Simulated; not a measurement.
# Calculated records

**I(V) of V(110) / 5.0 Å vacuum / W(110)**

The cell holds 22 atoms: 12 V and 10 W. Cell: a = 2.621 Å, b = 2.621 Å, c = 64.567 Å, α = 90.0°, β = 90.0°, γ = 109.5°. It derives from V and W. Regions: left lead, 12 atoms (12 V); right lead, 10 atoms (10 W). Vacuum lies along c.

```yaml
method: plane-wave DFT, PBEsol, PAW files; density and current solved under bias between two reservoirs (Landauer), atoms on ideal sites; PAW set soft_1 (and 2 further levels or steps)
program: unnamed code
settings_of_one_run: cutoff 420 eV, 8×8×1 k-mesh, Fermi-Dirac occupations, smearing width 0.1 eV, left face V(110), right face W(110), gap 5 A, plane to plane, PAW set soft 1
cost: 2 runs, 80 min in all on 4 threads of Arm Neoverse V1, shared host (the runs of this entry)
notes: This run has no spin polarisation, although V can carry a moment. The program’s warnings: xc potential rough in thin density. Spin-orbit coupling is left out, which matters for W.
conductance_at_0_v: 1.2e14 S/m²
current_density_at_minus_1p6_v: -8.76e13 A/m²
current_density_at_minus_0p8_v: -2.80e13 A/m²
current_density_at_0p8_v: 9.64e13 A/m²
current_density_at_1p6_v: 1.38e14 A/m²
voltage_drop_at_1p6_v: 1.46 V
```

The junction passes 1.4e14 A/m² at 1.6 V and has a conductance of 1.2e14 S/m² at 0 V. With 0.10 G0 per surface cell the junction lies between tunnelling and contact.

[Logs are printed without paths, hosts, clocks, repeated set-up lines and the standing remarks that a program may print on its own settings, such as how far it seeks lower states.]

[Hosts, paths, dates, database ids (printed as entryN), source tags and the programs' standing remarks are cut or masked in the printed files.]
